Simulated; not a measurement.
Entries from a set of simulations; values are calculated unless marked as measured.

```xyz
19
Lattice="3.197 0.000 0.000 -1.598 2.768 0.000 0.000 0.000 65.336" Properties=species:S:1:pos:R:3 subject="Hf(0001) / 6.0 Å vacuum / Sc(0001) under bias" method="plane-wave DFT, PBEsol, PAW files; density and current solved under bias between two reservoirs (Landauer), atoms on ideal sites; PAW set soft_1 (and 1 further level or step)" program="unnamed code" settings_of_one_run="cutoff 420 eV, 7×7×1 k-mesh, Fermi-Dirac occupations, smearing width 0.1 eV, left face Hf(0001), right face Sc(0001), gap 6 A, plane to plane, PAW set soft 1" cost="1 run, 27 min in all on 4 threads of Arm Neoverse V1, shared host (the runs of this entry)" notes="The program’s warnings: bands unlocked at the loops exit and xc potential rough in thin density. On every other k-point the current differs by up to 9.8 % (at -0.3 V), a sign, though no proof, that the mesh serves. Spin-orbit coupling is left out, which matters for Hf." conductance_at_0_v="5.4e13 S/m²" current_density_at_minus_0p6_v="-2.49e13 A/m²" current_density_at_minus_0p3_v="-1.03e13 A/m²" current_density_at_0p3_v="2.02e13 A/m²" current_density_at_0p6_v="5.37e13 A/m²" voltage_drop_at_0p6_v="0.509 V"
Hf    0.000    1.846    7.000
Hf    1.598    0.923    9.529
Hf    0.000    1.846   12.058
Hf    1.598    0.923   14.587
Hf    0.000    1.846   17.116
Hf    1.598    0.923   19.645
Hf    0.000    1.846   22.173
Hf    1.598    0.923   24.702
Hf    0.000    1.846   27.231
Hf    1.598    0.923   29.760
Sc    1.598    0.923   35.760
Sc    0.000    1.846   38.582
Sc    1.598    0.923   41.404
Sc    0.000    1.846   44.226
Sc    1.598    0.923   47.048
Sc    0.000    1.846   49.870
Sc    1.598    0.923   52.692
Sc    0.000    1.846   55.514
Sc    1.598    0.923   58.336
```

[Logs are printed without paths, hosts, clocks, repeated set-up lines and the standing remarks that a program may print on its own settings, such as how far it seeks lower states.]

[Hosts, paths, dates, database ids (printed as entryN), source tags and the programs' standing remarks are cut or masked in the printed files.]
